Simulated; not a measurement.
**The puckered GeS monolayer under a gate**

Wanted: Fermi level and gate voltage of the puckered GeS monolayer as it is charged.

Calculated with an electronic-structure code; plane-wave DFT, PBE-D3(BJ), built-in PAW.

## Step 1: Starting point

The cell holds 4 atoms: 2 Ge and 2 S. Cell: a = 4.470 Å, b = 3.670 Å, c = 35.840 Å, α = 90.0°, β = 90.0°, γ = 90.0°. Vacuum lies along c.

## Step 2: Relaxation

The starting cell is a guess, so the in-plane lattice and the atoms are relaxed first, with the slab cut off from its images along the normal.

File input.yaml:

```yaml
crystal:
  lattice:
    - [4.47, 0.0, 0.0]
    - [0.0, 3.67, 0.0]
    - [0.0, 0.0, 35.8400000019]
  atoms:
    - { symbol: Ge, position: [0.06, 0.0, 0.4659598214] }
    - { symbol: S, position: [0.44, 0.5, 0.46875] }
    - { symbol: S, position: [0.94, 0.0, 0.53125] }
    - { symbol: Ge, position: [0.56, 0.5, 0.5340401786] }
  periodic: [true, true, false]
kpoints:
  mp_grid: { grid: [8, 8, 1] }
hamiltonian:
  xc: pbe
  dispersion: d3bj
scf:
  occupations: { method: fermi_dirac, width: 0.05 }
  convergence: { dr2_threshold: 1.0e-09 }
relax:
  f_tol: 0.004
  max_steps: 90
  cell: {}
output:
  write_potential: true
  write_density: true
  volumetric_format: npy
```

Run with:

```sh
$ dft run input.yaml --threads 4 --pin off --max-ram 8192MiB --backend cpu --events-out ev --progress --plain --runs-dir out
```

Numbers of over 12 decimals in the logs are rounded to 6 here.

The log of the run:

```text
Warning: relax.cell: scf.convergence.dr2_threshold = 1e-9 eV is looser than the 2.58475408558e-10 eV advised for a relaxation that steers and ends on the stress (1e-10 eV for each atom of the cell: 4, times the square of relax.cell.stress_2d_tol = 0.05 N/m over 12.4 Å (the atoms' height at the walk's start and 5 Å past either face), 4.019e-2 GPa, over a crystal's default 0.05). What an SCF threshold leaves in a stress goes as its square root, and in the free energy as the threshold itself, and one threshold admits the most on a small cell: [figures from the program's tests cut] Set scf.convergence.dr2_threshold to 2.58475408558e-10 eV or tighter. [rest of the remark cut]
Engine: dft, x86_64-unknown-linux-gnu
Pseudopotentials: kind: paw
Pseudopotential: Ge, paw, valence charge 14, recommended cutoff 420 eV (normal), Ge.paw
Pseudopotential: S, paw, valence charge 6, recommended cutoff 420 eV (normal), S.paw
Functional definition: PBE
  parameter kappa = 0.804
  parameter beta = 0.066725
  exchange = pbe_x(kappa = kappa, mu = beta*pi^2/3)
  correlation = pbe_c(beta = beta)
Crystal: 4 atoms, lattice volume = 587.952 Å³
Basis set: ecut = 420 eV, 11525 PW (Γ), exchange–correlation on 60×50×480 points (8 copies of the dense FFT grid, shifted against one another)
Bands: 24, of which v1, the nominal top of the filled ones, is band 20 counted from 1 (19 counted from 0)
Symmetry: 4 space group operations
Space group: Pmn21 (ITA 31), of the structure as read, at distance tolerance 8.4e-5 Å
k-points: 25 of 64 (time reversal used)
Non-local potential: Ge, projectors of the file, l = 0: 2, l = 1: 2, l = 2: 3, l = 3: 1
Non-local potential: S, projectors of the file, l = 0: 2, l = 1: 2, l = 2: 2
PAW form: soft (Blöchl's): semilocal exchange-correlation on the pseudo side does not see the compensation charge
PAW one-centre angular grid: Ge, 590 points (default); XC on 64 Gauss nodes
PAW one-centre angular grid: S, 110 points (default); XC on 64 Gauss nodes
Initial density: superposition of atomic densities (neutral atoms: chi_scale 0, normalization atom), corrected by the library's trained network
Initial wavefunctions: pseudopotential atomic-orbital guess
Functional: x = pbe(κ = 0.804, μ = 0.219515), c = pbe(β = 0.066725)
SCF iter   1: F=—  HF=-10395.873978 eV  |F-HF|=—  |Δ(HF+E_count)|=         —  Δρ=9.43e-4  dr2=8.65e-3  ethr=1.77e-3  ⟨swp⟩=9.6  Hψ=3343  notcnv=0
preconditioner: auto → Resta (q_TF=auto, 1.743 Å⁻¹)  ε∞=1.6  [insulator: Δε(μ)=1.526 eV  Ē_g=8.571 eV  σ=0.050 eV  W_gap=1.00  n_scr=46 (ndim 8)  ℏωp=6.8 eV  f_vac=0.811  D(μ)=0.00/eV (n_scr^D=0)  ε∞_Penn≈1.6  vacuum switching on, ρ_ref=5.3e-3 e/Å³]
SCF iter   2: F=—  HF=-10395.872814 eV  |F-HF|=—  |Δ(HF+E_count)|=   1.16e-3  Δρ=4.00e-4  dr2=1.17e-3  ethr=2.16e-5  ⟨swp⟩=3.3  Hψ=1656  notcnv=0
SCF iter   3: F=—  HF=-10395.873221 eV  |F-HF|=—  |Δ(HF+E_count)|=   4.08e-4  Δρ=1.53e-4  dr2=2.20e-4  ethr=2.93e-6  ⟨swp⟩=2.3  Hψ=1124  notcnv=0
SCF iter   4: F=—  HF=-10395.873247 eV  |F-HF|=—  |Δ(HF+E_count)|=   2.59e-5  Δρ=5.38e-5  dr2=3.04e-5  ethr=5.49e-7  ⟨swp⟩=3.1  Hψ=1265  notcnv=0
SCF iter   5: F=—  HF=-10395.873243 eV  |F-HF|=—  |Δ(HF+E_count)|=   4.57e-6  Δρ=1.48e-5  dr2=1.56e-6  ethr=7.59e-8  ⟨swp⟩=2.4  Hψ=870  notcnv=0
SCF iter   6: F=—  HF=-10395.873192 eV  |F-HF|=—  |Δ(HF+E_count)|=   5.12e-5  Δρ=6.49e-6  dr2=1.76e-7  ethr=3.91e-9  ⟨swp⟩=3.0  Hψ=1236  notcnv=0
SCF iter   7: F=—  HF=-10395.873192 eV  |F-HF|=—  |Δ(HF+E_count)|=   4.04e-7  Δρ=1.24e-6  dr2=1.46e-8  ethr=4.39e-10  ⟨swp⟩=2.8  Hψ=1208  notcnv=0
SCF iter   8: F=-10395.873192 eV  HF=-10395.873192 eV  |F-HF|=2.58e-9  |Δ(HF+E_count)|=   4.37e-8  Δρ=3.52e-7  dr2=7.95e-10  ethr=2.50e-12  ⟨swp⟩=9.5  Hψ=5109  notcnv=0
SCF 1 converged in 8 iterations: F = -10395.873192 eV  dr2 = 7.95e-10
  greatest PAW one-centre occupation: 0.998 electrons in one spin orbital (limit 2), on the Ge atom at site 0 (counted from 0), in its partial waves of l = 2
relax step   1: F+E_penalty+E_count = -10395.87319202 eV  Δ(F+E_penalty+E_count) = +0.000e0 eV  max|allowed force component| = 1.412e-1 eV/Å  Δτ_max = 0.0000 Å  P = -1.106 N/m  Ω = 587.952 Å³  fix = [c, alpha, beta]  reactions: c +0.000 N/m  (8 SCF iters, accepted)
Crystal: 4 atoms, lattice volume = 577.921 Å³
Basis set: ecut = 420 eV, 11309 PW (Γ), exchange–correlation on 60×50×480 points (8 copies of the dense FFT grid, shifted against one another)
Initial density: handed on by an earlier stage of this run
Initial wavefunctions: those handed on with the density
iter 1 solved again at ethr=1.04e-5 eV; its pass at ethr=3.10e-3 eV (dr2=4.18e-3 eV) is discarded
SCF iter   1: F=—  HF=-10395.896736 eV  |F-HF|=—  |Δ(HF+E_count)|=         —  Δρ=9.47e-4  dr2=4.30e-3  ethr=1.04e-5  ⟨swp⟩=2.5  Hψ=4295  notcnv=0
preconditioner: auto → Resta (q_TF=auto, 1.748 Å⁻¹)  ε∞=1.6  [insulator: Δε(μ)=1.552 eV  Ē_g=8.630 eV  σ=0.050 eV  W_gap=1.00  n_scr=46 (ndim 8)  ℏωp=6.9 eV  f_vac=0.811  D(μ)=0.00/eV (n_scr^D=0)  ε∞_Penn≈1.6  vacuum switching on, ρ_ref=5.4e-3 e/Å³]
SCF iter   2: F=—  HF=-10395.896143 eV  |F-HF|=—  |Δ(HF+E_count)|=   5.94e-4  Δρ=5.14e-4  dr2=8.59e-4  ethr=1.04e-5  ⟨swp⟩=2.0  Hψ=771  notcnv=0
SCF iter   3: F=—  HF=-10395.896161 eV  |F-HF|=—  |Δ(HF+E_count)|=   1.87e-5  Δρ=1.33e-4  dr2=1.40e-4  ethr=2.15e-6  ⟨swp⟩=2.5  Hψ=832  notcnv=0
SCF iter   4: F=—  HF=-10395.896149 eV  |F-HF|=—  |Δ(HF+E_count)|=   1.22e-5  Δρ=3.27e-5  dr2=4.60e-6  ethr=3.49e-7  ⟨swp⟩=2.9  Hψ=956  notcnv=0
SCF iter   5: F=—  HF=-10395.896169 eV  |F-HF|=—  |Δ(HF+E_count)|=   1.95e-5  Δρ=1.03e-5  dr2=7.27e-7  ethr=1.15e-8  ⟨swp⟩=3.0  Hψ=1204  notcnv=0
SCF iter   6: F=—  HF=-10395.896116 eV  |F-HF|=—  |Δ(HF+E_count)|=   5.23e-5  Δρ=3.20e-6  dr2=4.33e-8  ethr=1.82e-9  ⟨swp⟩=3.0  Hψ=1209  notcnv=0
SCF iter   7: F=—  HF=-10395.896116 eV  |F-HF|=—  |Δ(HF+E_count)|=   1.14e-7  Δρ=7.30e-7  dr2=2.43e-9  ethr=1.08e-10  ⟨swp⟩=3.1  Hψ=1245  notcnv=0
SCF iter   8: F=-10395.896116 eV  HF=-10395.896116 eV  |F-HF|=2.50e-9  |Δ(HF+E_count)|=   2.37e-8  Δρ=1.79e-7  dr2=1.51e-10  ethr=2.50e-12  ⟨swp⟩=10.8  Hψ=4316  notcnv=0
SCF 2 converged in 8 iterations: F = -10395.896116 eV  dr2 = 1.51e-10
  greatest PAW one-centre occupation: 0.998 electrons in one spin orbital (limit 2), on the Ge atom at site 3 (counted from 0), in its partial waves of l = 2
[...]
SCF iter   2: F=—  HF=-10395.904089 eV  |F-HF|=—  |Δ(HF+E_count)|=   1.90e-4  Δρ=3.21e-4  dr2=3.77e-4  ethr=4.17e-6  ⟨swp⟩=2.0  Hψ=764  notcnv=0
SCF iter   3: F=—  HF=-10395.904129 eV  |F-HF|=—  |Δ(HF+E_count)|=   4.02e-5  Δρ=7.51e-5  dr2=7.79e-5  ethr=9.43e-7  ⟨swp⟩=2.1  Hψ=856  notcnv=0
SCF iter   4: F=—  HF=-10395.904188 eV  |F-HF|=—  |Δ(HF+E_count)|=   5.90e-5  Δρ=2.54e-5  dr2=3.14e-6  ethr=1.95e-7  ⟨swp⟩=3.1  Hψ=988  notcnv=0
SCF iter   5: F=—  HF=-10395.904138 eV  |F-HF|=—  |Δ(HF+E_count)|=   5.05e-5  Δρ=7.24e-6  dr2=5.33e-7  ethr=7.85e-9  ⟨swp⟩=3.4  Hψ=1267  notcnv=0
SCF iter   6: F=—  HF=-10395.904138 eV  |F-HF|=—  |Δ(HF+E_count)|=   2.65e-8  Δρ=1.86e-6  dr2=2.14e-8  ethr=1.33e-9  ⟨swp⟩=2.8  Hψ=1179  notcnv=0
SCF iter   7: F=—  HF=-10395.904138 eV  |F-HF|=—  |Δ(HF+E_count)|=   4.08e-8  Δρ=6.33e-7  dr2=1.60e-9  ethr=5.34e-11  ⟨swp⟩=3.5  Hψ=1203  notcnv=0
SCF iter   8: F=-10395.904138 eV  HF=-10395.904138 eV  |F-HF|=7.22e-10  |Δ(HF+E_count)|=   1.14e-8  Δρ=1.28e-7  dr2=7.90e-11  ethr=2.50e-12  ⟨swp⟩=10.5  Hψ=4155  notcnv=0
SCF 3 converged in 8 iterations: F = -10395.904138 eV  dr2 = 7.90e-11
relax step   3: F+E_penalty+E_count = -10395.90413770 eV  Δ(F+E_penalty+E_count) = -8.021e-3 eV  max|allowed force component| = 3.564e-2 eV/Å  Δτ_max = 0.0260 Å  P = +0.122 N/m  Ω = 568.453 Å³  energy of the carried Pulay correction = +3.324e-4 eV  fix = [c, alpha, beta]  reactions: c +0.000 N/m  (8 SCF iters, accepted)
[...]
relax step   4: F+E_penalty+E_count = -10395.90455303 eV  Δ(F+E_penalty+E_count) = -4.153e-4 eV  max|allowed force component| = 2.876e-2 eV/Å  Δτ_max = 0.0103 Å  P = +0.005 N/m  Ω = 567.984 Å³  energy of the carried Pulay correction = +3.405e-4 eV  fix = [c, alpha, beta]  reactions: c +0.000 N/m  (7 SCF iters, accepted)
[...]
relax step   5: F+E_penalty+E_count = -10395.90544607 eV  Δ(F+E_penalty+E_count) = -8.930e-4 eV  max|allowed force component| = 1.029e-2 eV/Å  Δτ_max = 0.0073 Å  P = -0.017 N/m  Ω = 567.681 Å³  energy of the carried Pulay correction = +3.458e-4 eV  fix = [c, alpha, beta]  reactions: c +0.000 N/m  (6 SCF iters, accepted)
[...]
relax step   6: F+E_penalty+E_count = -10395.90571216 eV  Δ(F+E_penalty+E_count) = -2.661e-4 eV  max|allowed force component| = 5.411e-3 eV/Å  Δτ_max = 0.0093 Å  P = +0.031 N/m  Ω = 566.090 Å³  energy of the carried Pulay correction = +3.734e-4 eV  fix = [c, alpha, beta]  reactions: c +0.000 N/m  (7 SCF iters, accepted)
[...]
relax step   7: F+E_penalty+E_count = -10395.90580869 eV  Δ(F+E_penalty+E_count) = -9.653e-5 eV  max|allowed force component| = 3.470e-3 eV/Å  Δτ_max = 0.0020 Å  P = +0.011 N/m  Ω = 565.976 Å³  energy of the carried Pulay correction = +3.754e-4 eV  fix = [c, alpha, beta]  reactions: c +0.000 N/m  (6 SCF iters, accepted)
Initial wavefunctions: pseudopotential atomic-orbital guess (no wavefunctions were taken with the density)
iter 1 solved again at ethr=3.69e-7 eV; its pass at ethr=3.10e-3 eV (dr2=1.48e-4 eV) is discarded
SCF iter   1: F=—  HF=-10395.902601 eV  |F-HF|=—  |Δ(HF+E_count)|=         —  Δρ=6.84e-5  dr2=7.11e-7  ethr=3.69e-7  ⟨swp⟩=4.9  Hψ=5673  notcnv=0
preconditioner: auto → Resta (q_TF=auto, 1.754 Å⁻¹)  ε∞=1.6  [insulator: Δε(μ)=1.592 eV  Ē_g=8.666 eV  σ=0.050 eV  W_gap=1.00  n_scr=52 (ndim 8)  ℏωp=7.0 eV  f_vac=0.812  D(μ)=0.00/eV (n_scr^D=0)  ε∞_Penn≈1.6  vacuum switching on, ρ_ref=5.4e-3 e/Å³]
SCF iter   2: F=—  HF=-10395.904340 eV  |F-HF|=—  |Δ(HF+E_count)|=   1.74e-3  Δρ=3.45e-5  dr2=2.26e-7  ethr=1.78e-9  ⟨swp⟩=4.0  Hψ=1476  notcnv=0
SCF iter   3: F=—  HF=-10395.905319 eV  |F-HF|=—  |Δ(HF+E_count)|=   9.79e-4  Δρ=7.10e-6  dr2=3.66e-8  ethr=5.66e-10  ⟨swp⟩=3.1  Hψ=982  notcnv=0
SCF iter   4: F=—  HF=-10395.905421 eV  |F-HF|=—  |Δ(HF+E_count)|=   1.01e-4  Δρ=1.07e-6  dr2=2.44e-9  ethr=9.14e-11  ⟨swp⟩=4.2  Hψ=1449  notcnv=0
SCF iter   5: F=-10395.905427 eV  HF=-10395.905427 eV  |F-HF|=1.11e-7  |Δ(HF+E_count)|=   6.28e-6  Δρ=1.45e-7  dr2=1.77e-10  ethr=2.50e-12  ⟨swp⟩=14.6  Hψ=4730  notcnv=0
SCF 8 converged in 5 iterations: F = -10395.905427 eV  dr2 = 1.77e-10
relax step   8: F+E_penalty+E_count = -10395.90542695 eV  Δ(F+E_penalty+E_count) = +3.817e-4 eV  max|allowed force component| = 3.493e-3 eV/Å  Δτ_max = 0.0000 Å  P = +0.011 N/m  Ω = 565.976 Å³  fix = [c, alpha, beta]  reactions: c +0.000 N/m  stress off target by 1.68e-2 N/m on what of the cell is left free  SCF on the basis re-selected at this cell (its energy is not comparable with the rows above)  (5 SCF iters)
basis re-selected at this cell: Δ(F+E_penalty+E_count) = +3.817e-4 eV, ΔP = +0.001 N/m vs the last step (what re-selecting the basis moved, of the pressure what is left beyond the Pulay correction that the steps carried, after the strain that the cell walked since its last selection, with what the two solves' SCF thresholds leave and, on support functions, any second-order correction that the steps lacked; it is no m [...]
WARN: The input density's exchange-correlation potential varies sharply where the density is thin. Do not read a vacuum level from v_tot or v_xc, or from such a field of the output density. On a cell that repeats whose density bears no net charge and no dipole along the vacuum's axis use v_es (v_loc + v_h of the components); under efield.dipole_correction with no amplitude use v_es + v_field, which holds any external [...]
SCF converged after 5 iterations
Free energy (F): -10395.905427 eV
Harris-Foulkes:  -10395.905427 eV  (|F-HF|=1.11e-7)
Internal energy: -10395.905427 eV  (E = F + TS)
E sigma→0 (E₀):  -10395.905427 eV
Entropy (-TS):   -0.000000 eV (-0.000 meV/atom)
Fermi energy:    -4.077234 eV
--- Per-component energies (eV) ---
  E_band       = -789.001998
  E_kinetic    = 431.093934
  E_local      = -73595.955764  (includes V_loc(G=0)·N_el)
  E_nonlocal   = 885.474325
  E_hartree    = 36204.538455
  E_xc         = -343.928158
  E_vxc        = -301.556496  (∫ρ·V_xc dr)
  E_paw        = -5230.252515  (= ΣΔE_a)
  E_vpaw       = -617.136851  (= ΣTr[D̂ρ^β])
  E_aug_tail   = 0.000596  (compensation charges beyond the density's cutoff)
  E_ewald      = 31254.005133
  E_disp       = -0.881434  (pairwise vdW)
  E_smearing   = -0.000000  (= −TS)
  E_closure    = 0.000000  (closes the sum)
  Σ components = -10395.905427   (vs F -10395.905427, Δ=0.00e0)
--- Forces (eV/Å), atoms counted from 1 ---
  atom   1  Ge     0.00138759    -0.00000000    -0.00302412
  atom   2  S     -0.00138779     0.00000000    -0.00349331
  atom   3  S     -0.00138779     0.00000000     0.00349331
  atom   4  Ge     0.00138759    -0.00000000     0.00302412
  max |Σ_I F_I| component: 4.00e-7 eV/Å
--- 2D stress c σ (N/m, compression-positive) ---
        0.005821      -0.000000       0.000000
       -0.000000       0.016800       0.000000
        0.000000       0.000000       0.000000
  P = ½ c Tr σ = 0.0113 N/m
--- Band table (eV; the first three rows and the last of 25) ---
  k-point 0: bands = [... 16 lower, -7.9808, -6.5980, -6.5377, -5.0045, -3.2015, -1.9760, -1.2692, -0.5674]
  k-point 1: bands = [... 16 lower, -8.0659, -6.8150, -6.2592, -5.0921, -3.0750, -1.5804, -1.3918, -0.8055]
  k-point 2: bands = [... 16 lower, -7.8533, -6.8879, -5.9232, -5.3877, -2.6840, -2.6543, -1.4803, -1.1827]
  k-point 24: bands = [... 16 lower, -8.6018, -8.6018, -6.2917, -6.2917, -1.3132, -1.3132, 0.0128, 0.0128]
  the weakly bound empty levels are not read free of the cell's end (no_gap_told)
--- Relaxed structure (7 steps of the walk, 7 accepted, 1 SCFs on fresh bases) ---
  F+E_penalty+E_count = -10395.90542695 eV   max|allowed force component| = 3.493e-3 eV/Å   (the final SCF, on the basis selected at the relaxed cell)
  cell:  # Å, volume = 565.9758 Å³
    - [4.284296, 0.0, 0.0]
    - [0.0, 3.685958, 0.0]
    - [0.0, 0.0, 35.8400000019]
  atoms:
    - { symbol: Ge, position: [0.057842, 0, 0.464334] }
    - { symbol: S, position: [0.442158, 0.500000, 0.469934] }
    - { symbol: S, position: [0.942158, 0, 0.530066] }
    - { symbol: Ge, position: [0.557842, 0.500000, 0.535666] }
```

Run time: 2.1 min. Hardware: 4 threads of Intel Xeon at 2.50GHz (Skylake/Cascade Lake), shared host; peak memory 0.95 GiB; 7.5 min of CPU time.

Step by step:

| step | energy less that of the first step (eV) | largest force component (eV/Å) | volume (Å³) |
| --- | --- | --- | --- |
| 1 | 0.0000 | 0.1412 | 587.95 |
| 2 | -0.0229 | 0.0981 | 577.92 |
| 3 | -0.0309 | 0.0356 | 568.45 |
| 4 | -0.0314 | 0.0288 | 567.98 |
| 5 | -0.0323 | 0.0103 | 567.68 |
| 6 | -0.0325 | 0.0054 | 566.09 |
| 7 | -0.0326 | 0.0035 | 565.98 |
| 8* | -0.0322 | 0.0035 | 565.98 |

Relaxation steps marked * repeat the geometry before them on a plane-wave basis chosen anew for their cell, so energy and pressure can jump there.

The run keeps the 4 symmetry operations that it works with, so distortions that break them were not tested.

```csv
cell as run,before,after,change
a (Å),4.470,4.284,-4.2 %
b (Å),3.670,3.686,+0.4 %
```

The atoms that moved most (Å, along periodic axes as changes of fractional coordinates times the final cell, across vacuum about the mean position):

```csv
atom,dx,dy,dz,length
Ge1,-0.009,0.000,-0.058,0.059
Ge4,-0.009,0.000,0.058,0.059
S2,0.009,0.000,0.042,0.043
S3,0.009,0.000,-0.042,0.043
```

Final coordinates:

```cif
data_structure
_symmetry_space_group_name_H-M 'P 1'
_symmetry_Int_Tables_number 1
_cell_length_a 4.2843
_cell_length_b 3.6860
_cell_length_c 35.8400
_cell_angle_alpha 90.000
_cell_angle_beta 90.000
_cell_angle_gamma 90.000
_cell_volume 565.98
loop_
_atom_site_label
_atom_site_type_symbol
_atom_site_fract_x
_atom_site_fract_y
_atom_site_fract_z
_atom_site_occupancy
Ge1 Ge 0.05784 0.00000 0.46433 1
S2 S 0.44216 0.50000 0.46993 1
S3 S 0.94216 0.00000 0.53007 1
Ge4 Ge 0.55784 0.50000 0.53567 1
```

The lattice constant a goes from 4.470 to 4.284 Å.

(Continued in part 2 of 4.)

[Logs are printed without paths, hosts, clocks, repeated set-up lines and the standing remarks that a program may print on its own settings, such as how far it seeks lower states.]

[Hosts, paths, dates, database ids (printed as entryN), source tags and the programs' standing remarks are cut or masked in the printed files.]

[Maps of the electrostatic potential energy from the program leave out the sawtooth potential of an applied field or a dipole correction, so their vacuum need not be flat; planar profiles and work functions include it.]
